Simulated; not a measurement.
# Anharmonic phonons and stability of CuAu (P4/mmm)

Wanted: self-consistent phonon frequencies, thermal pressure and a stability verdict for CuAu.

Program: an electronic-structure code. Level of theory: DFT PBEsol, scalar-relativistic, plane waves, PAW; PAW set soft_1. Results are calculated unless marked as measured.

The database entry behind the starting cell is an old determination (1936), so it need not match the best structure at ambient conditions.

**1. Starting point**

Symmetry: P4/mmm, No. 123, tetragonal system. Conventional cell: a = 2.811 Å, b = 2.811 Å, c = 3.685 Å, α = 90.00°, β = 90.00°, γ = 90.00°. Nearest to Cu lie 8 Au at 2.71 Å and 4 Cu at 2.81 Å. Nearest to Au lie 8 Cu at 2.71 Å and 4 Au at 2.81 Å. Farther neighbours are not listed.

Structure file:

```cif
data_structure
_symmetry_space_group_name_H-M 'P4/mmm'
_symmetry_Int_Tables_number 123
_cell_length_a 2.8107
_cell_length_b 2.8107
_cell_length_c 3.6850
_cell_angle_alpha 90.000
_cell_angle_beta 90.000
_cell_angle_gamma 90.000
_cell_volume 29.11
loop_
_atom_site_label
_atom_site_type_symbol
_atom_site_symmetry_multiplicity
_atom_site_Wyckoff_symbol
_atom_site_fract_x
_atom_site_fract_y
_atom_site_fract_z
_atom_site_occupancy
Cu1 Cu 1 d 0.50000 0.50000 0.50000 1
Au1 Au 1 a 0.00000 0.00000 0.00000 1
```

**2. A first coarse run**

A cheap single point shows whether the cell is a metal or an insulator and how far it is from rest; that sets the k-mesh and the occupations of what follows.

input.yaml reads:

```yaml
crystal:
  lattice:
    - [2.8107494552, 0.0, 0.0]
    - [0.0, 2.8107494552, 0.0]
    - [0.0, 0.0, 3.685]
  atoms:
    - { symbol: Cu, position: [0.5, 0.5, 0.5] }
    - { symbol: Au, position: [0.0, 0.0, 0.0] }
kpoints:
  mp_grid: { grid: [6, 6, 6] }
hamiltonian:
  xc: pbesol
  pseudopotentials: { kind: paw, paw: { folder: soft_1 }, xc_functional: pbe }
scf:
  occupations: { method: gaussian, width: 0.1 }
  lower_state_search: "off"
output:
  forces: true
  stress: true
  eigenvalues: true
```

Launch:

```console
> dft run input.yaml --threads 8 --pin off --max-ram 16384MiB --backend cpu --events-out ev --progress --plain --runs-dir out
```

Numbers of over 12 decimals in the logs are rounded to 6 here.

Output:

```text
Engine: dft, aarch64-unknown-linux-gnu
Pseudopotentials: kind: paw
Pseudopotential: Cu, paw, valence charge 19, recommended cutoff 420 eV (normal), soft_1/Cu.paw
Pseudopotential: Au, paw, valence charge 19, recommended cutoff 420 eV (normal), soft_1/Au.paw
Functional definition: PBEsol
  exchange = pbesol_x
  correlation = pbesol_c
Crystal: 2 atoms, lattice volume = 29.113 Å³
Basis set: ecut = 420 eV, 553 PW (Γ), exchange–correlation on 40×40×50 points (8 copies of the dense FFT grid, shifted against one another)
Bands: 23, of which v1, the nominal top of the filled ones, is band 19 counted from 1 (18 counted from 0)
Symmetry: 16 space group operations
Space group: P4/mmm (ITA 123), of the structure as read, at distance tolerance 3.1e-5 Å
k-points: 40 of 216
Non-local potential: Cu, projectors of the file, l = 0: 3, l = 1: 2, l = 2: 3, l = 3: 1
Non-local potential: Au, projectors of the file, l = 0: 3, l = 1: 2, l = 2: 2, l = 3: 1
PAW form: soft (Blöchl's): semilocal exchange-correlation on the pseudo side does not see the compensation charge
PAW frozen core: Cu, regenerated for the run's functional, and the local potential with it (the file was generated under x = pbe(κ = 0.804, μ = 0.219515), c = pbe(β = 0.066725))
PAW frozen core: Au, regenerated for the run's functional, and the local potential with it (the file was generated under x = pbe(κ = 0.804, μ = 0.219515), c = pbe(β = 0.066725))
PAW one-centre angular grid: Cu, 590 points (default); XC on 64 Gauss nodes
PAW one-centre angular grid: Au, 590 points (default); XC on 64 Gauss nodes
Initial density: superposition of atomic densities (chi_scale 0.1, normalization cell, long waves kept (reshape's long-wave potential 0.00 eV rms))
Initial wavefunctions: pseudopotential atomic-orbital guess
Functional: x = pbesol(κ = 0.804, μ = 0.123457), c = pbesol(β = 0.046)
SCF iter   1: F=—  HF=-19600.899151 eV  |F-HF|=—  |Δ(HF+E_count)|=         —  Δρ=1.93e-1  dr2=1.56e1  ethr=3.10e-3  ⟨swp⟩=4.3  Hψ=3340  notcnv=0
preconditioner: auto → Kerker (q_TF=auto, 2.852 Å⁻¹)  [metal: Δε(μ)=0.085 eV  Ē_g=10.737 eV  σ=0.100 eV  W_gap=0.45  n_scr=14 (ndim 8)  ℏωp=32.3 eV  f_vac=0.000  D(μ)=1.14/eV (n_scr^D=6)]
SCF iter   2: F=—  HF=-19598.036790 eV  |F-HF|=—  |Δ(HF+E_count)|=    2.86e0  Δρ=8.74e-2  dr2=1.49e0  ethr=3.10e-3  ⟨swp⟩=3.0  Hψ=2144  notcnv=0  defer=6
SCF iter   3: F=—  HF=-19597.690226 eV  |F-HF|=—  |Δ(HF+E_count)|=   3.47e-1  Δρ=2.78e-2  dr2=4.32e-1  ethr=3.10e-3  ⟨swp⟩=2.0  Hψ=1724  notcnv=0  defer=8
SCF iter   4: F=—  HF=-19597.677618 eV  |F-HF|=—  |Δ(HF+E_count)|=   1.26e-2  Δρ=2.48e-2  dr2=1.04e-1  ethr=1.14e-3  ⟨swp⟩=2.4  Hψ=1301  notcnv=0  defer=8
SCF iter   5: F=—  HF=-19597.675017 eV  |F-HF|=—  |Δ(HF+E_count)|=   2.60e-3  Δρ=7.05e-3  dr2=8.92e-3  ethr=2.74e-4  ⟨swp⟩=2.0  Hψ=1591  notcnv=0  defer=8
SCF iter   6: F=—  HF=-19597.677736 eV  |F-HF|=—  |Δ(HF+E_count)|=   2.72e-3  Δρ=2.52e-3  dr2=1.79e-3  ethr=2.35e-5  ⟨swp⟩=2.0  Hψ=1189  notcnv=0  defer=8
SCF iter   7: F=—  HF=-19597.678612 eV  |F-HF|=—  |Δ(HF+E_count)|=   8.76e-4  Δρ=6.90e-4  dr2=2.27e-4  ethr=4.70e-6  ⟨swp⟩=2.0  Hψ=1344  notcnv=0  defer=8
SCF iter   8: F=—  HF=-19597.678574 eV  |F-HF|=—  |Δ(HF+E_count)|=   3.76e-5  Δρ=2.95e-4  dr2=1.89e-5  ethr=5.98e-7  ⟨swp⟩=2.5  Hψ=1485  notcnv=0  defer=8
SCF iter   9: F=—  HF=-19597.678597 eV  |F-HF|=—  |Δ(HF+E_count)|=   2.26e-5  Δρ=4.56e-5  dr2=7.61e-7  ethr=4.97e-8  ⟨swp⟩=1.8  Hψ=1093  notcnv=0  defer=8
SCF iter  10: F=—  HF=-19597.678597 eV  |F-HF|=—  |Δ(HF+E_count)|=   2.14e-7  Δρ=1.47e-5  dr2=6.38e-8  ethr=2.63e-10  ⟨swp⟩=5.8  Hψ=3961  notcnv=0
SCF iter  11: F=-19597.678597 eV  HF=-19597.678597 eV  |F-HF|=4.00e-11  |Δ(HF+E_count)|=   1.65e-8  Δρ=3.00e-6  dr2=1.66e-9  ethr=1.68e-10  ⟨swp⟩=3.7  Hψ=2735  notcnv=0
SCF 1 converged in 11 iterations: F = -19597.678597 eV  dr2 = 1.66e-9
  greatest PAW one-centre occupation: 1.000 electrons in one spin orbital (limit 2), on the Au atom at site 1 (counted from 0), in its partial waves of l = 0
SCF converged after 11 iterations
Free energy (F): -19597.678597 eV
Harris-Foulkes:  -19597.678597 eV  (|F-HF|=4.00e-11)
Internal energy: -19597.673444 eV  (E = F + TS)
E sigma→0 (E₀):  -19597.676020 eV
Entropy (-TS):   -0.005152 eV (-2.576 meV/atom)
Fermi energy:    18.619930 eV
--- Per-component energies (eV) ---
  E_band       = -570.562448
  E_kinetic    = 837.886946
  E_local      = -6346.894215  (includes V_loc(G=0)·N_el)
  E_nonlocal   = 996.429960
  E_hartree    = 2716.336956
  E_xc         = -282.342574
  E_vxc        = -349.504454  (∫ρ·V_xc dr)
  E_paw        = -11370.784002  (= ΣΔE_a)
  E_vpaw       = -1141.159063  (= ΣTr[D̂ρ^β])
  E_aug_tail   = 0.002444  (compensation charges beyond the density's cutoff)
  E_ewald      = -6148.824689
  E_core_change = 0.515730  (= ΣΔE_core)
  E_smearing   = -0.005152  (= −TS)
  E_closure    = 0.000000  (closes the sum)
  Σ components = -19597.678597   (vs F -19597.678597, Δ=0.00e0)
--- Forces (eV/Å), atoms counted from 1 ---
  atom   1  Cu     0.00000000    -0.00000000    -0.00000000
  atom   2  Au    -0.00000000     0.00000000     0.00000000
  max |Σ_I F_I| component: 1.73e-28 eV/Å
--- Stress (GPa, compression-positive) ---
       -2.216613      -0.000000      -0.000000
       -0.000000      -2.216613      -0.000000
       -0.000000      -0.000000      -5.288194
  P = ⅓ Tr σ = -3.2405 GPa (-32.405 kbar)
--- Band table (eV; the first three rows and the last of 40) ---
  k-point 0: bands = [... 15 lower, 16.4896, 16.9434, 17.1599, 17.1599, 20.6114, 26.5782, 28.5438, 28.5438]
  k-point 1: bands = [... 15 lower, 16.3929, 16.8834, 16.9547, 16.9547, 18.8748, 28.8402, 29.1914, 29.1914]
  k-point 2: bands = [... 15 lower, 15.9209, 16.5292, 16.5292, 16.6205, 16.7440, 30.9342, 30.9342, 32.6359]
  k-point 39: bands = [... 15 lower, 16.4854, 16.9737, 17.0093, 23.8782, 24.0522, 24.0522, 24.7113, 25.4732]
```

Elapsed: 0.49 s, on 8 threads of Arm Neoverse V2, shared host; peak memory 0.34 GiB.

The column dr2 measures how far the density is from self-consistency, as an energy; F and HF (Harris–Foulkes) agree once it is small.

This step gave:

```yaml
pressure: -3.240 GPa
volume_per_atom: 14.56 Å³/atom
gap_on_the_k_mesh: 0 eV
```

The start is under -3.2 GPa at this level and looks like a metal on this mesh.

**3. Finding the static equilibrium**

The vibrations must be taken about the equilibrium of this functional, not about the starting cell, so the structure is relaxed.

input.yaml, as its differences from that of step 2:

```diff
@@ -9,3 +9,3 @@
 kpoints:
-  mp_grid: { grid: [6, 6, 6] }
+  mp_grid: { grid: [14, 14, 12] }
 hamiltonian:
@@ -20 +20,10 @@
   eigenvalues: true
+  write_density: true
+  write_potential: true
+  elf: true
+  volumetric_format: npy
+relax:
+  adjacent_minimum: "off"
+  f_tol: 0.005
+  max_steps: 80
+  cell: { stress_tol: 0.05 }
```

Output:

```text
[...]
Crystal: 2 atoms, lattice volume = 29.113 Å³
Basis set: ecut = 420 eV, 553 PW (Γ), exchange–correlation on 40×40×50 points (8 copies of the dense FFT grid, shifted against one another)
Bands: 23, of which v1, the nominal top of the filled ones, is band 19 counted from 1 (18 counted from 0)
Symmetry: 16 space group operations
[...]
k-points: 252 of 2352
[...]
SCF iter   1: F=—  HF=-19600.890111 eV  |F-HF|=—  |Δ(HF+E_count)|=         —  Δρ=1.92e-1  dr2=1.55e1  ethr=3.10e-3  ⟨swp⟩=4.2  Hψ=20990  notcnv=0
[...]
SCF iter  10: F=-19597.726128 eV  HF=-19597.726128 eV  |F-HF|=1.49e-8  |Δ(HF+E_count)|=   1.91e-7  Δρ=1.47e-5  dr2=4.50e-8  ethr=2.63e-10  ⟨swp⟩=8.8  Hψ=40083  notcnv=0
SCF 1 converged in 10 iterations: F = -19597.726128 eV  dr2 = 4.50e-8
[...]
relax step   1: F+E_penalty+E_count = -19597.72612833 eV  Δ(F+E_penalty+E_count) = +0.000e0 eV  max|allowed force component| = 1.081e-28 eV/Å  Δτ_max = 0.0000 Å  P = -3.759 GPa  Ω = 29.113 Å³  (10 SCF iters, dr2 threshold 1.00e-7 eV, accepted)
Crystal: 2 atoms, lattice volume = 28.180 Å³
Basis set: ecut = 420 eV, 545 PW (Γ), exchange–correlation on 40×40×50 points (8 copies of the dense FFT grid, shifted against one another)
[...]
iter 1 solved again at ethr=2.47e-5 eV; its pass at ethr=3.10e-3 eV (dr2=9.37e-3 eV) is discarded
[...]
SCF iter   6: F=-19597.734471 eV  HF=-19597.734471 eV  |F-HF|=4.38e-8  |Δ(HF+E_count)|=   8.57e-7  Δρ=2.51e-5  dr2=1.81e-7  ethr=5.26e-10  ⟨swp⟩=6.5  Hψ=37362  notcnv=0
the search or the solves at the SCF's close seem to have found levels that the self-consistency loop had missed (the run counts 1). By its estimate they hold under 1e-12 electrons; where the run keeps them, the occupations were computed again with them
SCF 2 converged in 6 iterations: F = -19597.734471 eV  dr2 = 1.81e-7
relax step   2: F+E_penalty+E_count = -19597.73447077 eV  Δ(F+E_penalty+E_count) = -8.342e-3 eV  max|allowed force component| = 2.564e-30 eV/Å  Δτ_max = 0.0000 Å  P = +1.585 GPa  Ω = 28.180 Å³  energy of the carried Pulay correction = +5.475e-4 eV  (6 SCF iters, dr2 threshold 2.00e-7 eV, accepted)
Crystal: 2 atoms, lattice volume = 28.424 Å³
[...]
SCF iter   7: F=-19597.736156 eV  HF=-19597.736156 eV  |F-HF|=2.14e-8  |Δ(HF+E_count)|=   3.24e-8  Δρ=1.04e-5  dr2=3.33e-8  ethr=5.26e-10  ⟨swp⟩=7.1  Hψ=30194  notcnv=0
SCF 3 converged in 7 iterations: F = -19597.736156 eV  dr2 = 3.33e-8
relax step   3: F+E_penalty+E_count = -19597.73615584 eV  Δ(F+E_penalty+E_count) = -1.685e-3 eV  max|allowed force component| = 4.930e-30 eV/Å  Δτ_max = 0.0000 Å  P = +0.059 GPa  Ω = 28.424 Å³  energy of the carried Pulay correction = +4.002e-4 eV  (7 SCF iters, dr2 threshold 2.00e-7 eV, accepted)
[...]
relax step   4: F+E_penalty+E_count = -19597.73698402 eV  Δ(F+E_penalty+E_count) = -8.282e-4 eV  max|allowed force component| = 9.269e-30 eV/Å  Δτ_max = 0.0000 Å  P = -0.221 GPa  Ω = 28.466 Å³  energy of the carried Pulay correction = +3.719e-4 eV  (6 SCF iters, dr2 threshold 2.00e-7 eV, accepted)
[...]
relax step   5: F+E_penalty+E_count = -19597.73801014 eV  Δ(F+E_penalty+E_count) = -1.026e-3 eV  max|allowed force component| = 3.353e-30 eV/Å  Δτ_max = 0.0000 Å  P = -0.118 GPa  Ω = 28.441 Å³  energy of the carried Pulay correction = +3.800e-4 eV  (6 SCF iters, dr2 threshold 2.00e-7 eV, accepted)
[...]
relax step   6: F+E_penalty+E_count = -19597.73810745 eV  Δ(F+E_penalty+E_count) = -9.732e-5 eV  max|allowed force component| = 3.057e-30 eV/Å  Δτ_max = 0.0000 Å  P = +0.004 GPa  Ω = 28.417 Å³  energy of the carried Pulay correction = +3.913e-4 eV  (6 SCF iters, dr2 threshold 1.63e-7 eV, accepted)
[...]
relax step   7: F+E_penalty+E_count = -19597.73812378 eV  Δ(F+E_penalty+E_count) = -1.633e-5 eV  max|allowed force component| = 1.302e-29 eV/Å  Δτ_max = 0.0000 Å  P = -0.008 GPa  Ω = 28.420 Å³  energy of the carried Pulay correction = +3.903e-4 eV  (6 SCF iters, dr2 threshold 1.16e-8 eV, accepted)
Basis set: ecut = 420 eV, 543 PW (Γ), exchange–correlation on 40×40×48 points (8 copies of the dense FFT grid, shifted against one another)
[...]
SCF iter   7: F=-19597.737701 eV  HF=-19597.737701 eV  |F-HF|=0.00e0  |Δ(HF+E_count)|=  2.91e-11  Δρ=7.03e-8  dr2=8.20e-13  ethr=1.00e-12  ⟨swp⟩=5.0  Hψ=21891  notcnv=0
SCF 8 converged in 7 iterations: F = -19597.737701 eV  dr2 = 8.20e-13
relax step   8: F+E_penalty+E_count = -19597.73770113 eV  Δ(F+E_penalty+E_count) = +4.227e-4 eV  max|allowed force component| = 4.142e-29 eV/Å  Δτ_max = 0.0000 Å  P = -0.006 GPa  Ω = 28.420 Å³  stress off target by 8.56e-3 GPa  SCF on the basis re-selected at this cell (its energy is not comparable with the rows above)  (7 SCF iters)
basis re-selected at this cell: Δ(F+E_penalty+E_count) = +4.227e-4 eV, ΔP = +0.002 GPa vs the last step (what re-selecting the basis moved, of the pressure what is left beyond the Pulay correction that the steps carried, after the strain that the cell walked since its last selection, with what the two solves' SCF thresholds leave and, on support functions, any second-order correction that the steps lacked; it is no measure of the basis error at this ecutwfc). The dense FFT grid was sized anew with the basis: this SCF ran on 20×20×24 points, the steps before it on 20×20×25, so part of this shift can come from that change (see relax.cell in the input reference). [rest of the remark cut]
SCF converged after 7 iterations
Free energy (F): -19597.737701 eV
[...]
Internal energy: -19597.735649 eV  (E = F + TS)
E sigma→0 (E₀):  -19597.736675 eV
Entropy (-TS):   -0.002052 eV (-1.026 meV/atom)
Fermi energy:    19.184910 eV
[...]
--- Stress (GPa, compression-positive) ---
       -0.004371      -0.000000      -0.000000
       -0.000000      -0.004371      -0.000000
       -0.000000      -0.000000      -0.008563
  P = ⅓ Tr σ = -0.0058 GPa (-0.058 kbar)
--- Band table (eV; the first three rows and the last of 252) ---
  k-point 0: bands = [... 15 lower, 17.0884, 17.4995, 17.7201, 17.7201, 21.9270, 28.3251, 28.6165, 28.6165]
  k-point 1: bands = [... 15 lower, 17.0670, 17.4790, 17.6553, 17.6553, 21.3377, 28.8029, 28.8029, 29.0519]
  k-point 2: bands = [... 15 lower, 17.0032, 17.4204, 17.4796, 17.4796, 20.0574, 29.3423, 29.3423, 30.7389]
  k-point 251: bands = [... 15 lower, 17.0265, 17.4123, 17.4660, 24.3347, 24.7175, 24.7175, 25.1353, 25.8989]
--- Relaxed structure (7 steps of the walk, 7 accepted, 1 SCFs on fresh bases) ---
  F+E_penalty+E_count = -19597.73770113 eV   max|allowed force component| = 4.142e-29 eV/Å   (the final SCF, on the basis selected at the relaxed cell)
  cell:  # Å, volume = 28.4200 Å³
    - [2.834609, 0, 0]
    - [0, 2.834609, 0]
    - [0, 0, 3.537025]
  atoms:
    - { symbol: Cu, position: [0.500000, 0.500000, 0.500000] }
    - { symbol: Au, position: [0, 0, 0] }
```

Elapsed: 9.5 s, on 8 threads; peak memory 0.5 GiB.

Step by step:

```csv
step,energy less that of the first step (eV),largest force component (eV/Å),pressure (GPa),volume (Å³)
1,0.0000,0.0000,-3.76,29.11
2,-0.0083,0.0000,1.58,28.18
3,-0.0100,0.0000,0.06,28.42
4,-0.0109,0.0000,-0.22,28.47
5,-0.0119,0.0000,-0.12,28.44
6,-0.0120,0.0000,0.00,28.42
7,-0.0120,0.0000,-0.01,28.42
8*,-0.0116,0.0000,-0.01,28.42
```

Relaxation steps marked * repeat the geometry before them on a plane-wave basis chosen anew for their cell, so energy and pressure can jump there.

Forces are held to the 16 operations that the run works with; a distortion that breaks them can't arise in this run.

```csv
"conventional cell, symmetrised",before,after,change
a (Å),2.811,2.835,+0.8 %
b (Å),2.811,2.835,+0.8 %
c (Å),3.685,3.537,-4.0 %
volume (Å³/atom),14.56,14.21,-2.4 %
```

The relaxed structure:

```xyz
2
Lattice="2.8346 0.0000 0.0000 0.0000 2.8346 0.0000 0.0000 0.0000 3.5370" Properties=species:S:1:pos:R:3 pbc="T T T"
Cu    1.4173    1.4173    1.7685
Au    0.0000    0.0000    0.0000
```

Numbers from this step:

- pressure: -0.005768 GPa
- volume per atom: 14.21 Å³/atom

Valence density in the ac plane at fractional y = 0.000, with atoms of Au within 0.2 Å of it. It is the smooth field of the valence electrons, not physical close to the nuclei.

Ten even steps from '0' (0 e/Å³) to '9' (16 e/Å³):
```
875310000001357
654210000001245
332100000000123
110000000000001
000000000000000
000000000000000
000000000000000
000000000000000
000000000000000
000000000000000
000000000000000
000000000000000
000000000000000
110000000000001
332100000000123
654210000001245
875310000001357
986310000001368
```
Columns run along a (2.8 Å), rows up along c (3.5 Å). Atoms in or near the plane, at fractional coordinates: Au at (0.00, 0.00).

Electrostatic potential energy in the ac plane at fractional y = 0.000, with atoms of Au within 0.2 Å of it. With pseudopotentials it is smooth inside the atoms' cores, unlike the true potential.

Values in eV, 17 rows by 15 columns, each cell a mean:
```
-31 -31 -30 -25 -13   4  15  18  18  15   4 -13 -25 -30 -31
-30 -29 -27 -20  -6   9  17  19  19  17   9  -6 -20 -27 -29
-24 -22 -17  -8   5  15  18  20  20  18  15   5  -8 -17 -22
 -9  -7  -1   7  14  18  20  21  21  20  18  14   7  -1  -7
  9  10  13  16  18  20  21  21  21  21  20  18  16  13  10
 18  18  19  20  20  21  21  21  21  21  21  20  20  19  18
 21  21  21  21  21  21  21  21  21  21  21  21  21  21  21
 22  22  22  22  21  21  21  21  21  21  21  21  22  22  22
 22  22  22  22  21  21  21  21  21  21  21  21  22  22  22
 21  21  21  21  21  21  21  21  21  21  21  21  21  21  21
 18  18  19  20  20  21  21  21  21  21  21  20  20  19  18
  9  10  13  16  18  20  21  21  21  21  20  18  16  13  10
 -8  -6  -1   7  14  18  20  21  21  20  18  14   7  -1  -6
-23 -21 -17  -7   5  15  19  20  20  19  15   5  -7 -17 -21
-30 -29 -26 -19  -5  10  17  19  19  17  10  -5 -19 -26 -29
-31 -31 -30 -25 -13   4  15  18  18  15   4 -13 -25 -30 -31
-31 -31 -31 -27 -16   2  15  18  18  15   2 -16 -27 -31 -31
```
Columns run along a (2.8 Å; values clipped at the 3rd and 97th percentile), rows up along c (3.5 Å). Atoms in or near the plane, at fractional coordinates: Au at (0.00, 0.00).

ELF in the ac plane at fractional y = 0.000, with atoms of Au within 0.2 Å of it. It is the smooth field of the valence electrons, not physical close to the nuclei.

Ten even steps from '_' (0.16) to '@' (0.86):
```
%%##**====::........::====**##
****++==--::........::--==++**
++++==--::............::--==++
====--::::............::::--==
--::::....................::::
..............____............
______________________________
______________________________
______________________________
______________________________
______________________________
..............____............
--::::....................::::
====--::::............::::--==
++++==--::............::--==++
****++==--::........::--==++**
%%##**====::........::====**##
@@%%**++==::........::==++**%%
```
Columns run along a (2.8 Å), rows up along c (3.5 Å). Atoms in or near the plane, at fractional coordinates: Au at (0.00, 0.00).

The relaxation ends with a pressure of -0.01 GPa.

[end of part 1 of 2]

[Logs are printed without paths, hosts, clocks, repeated set-up lines and the standing remarks that a program may print on its own settings, such as how far it seeks lower states.]

[Hosts, paths, dates, database ids (printed as entryN), source tags and the programs' standing remarks are cut or masked in the printed files.]

[A step with changed settings may run another functional than the one named; its input shows which.]
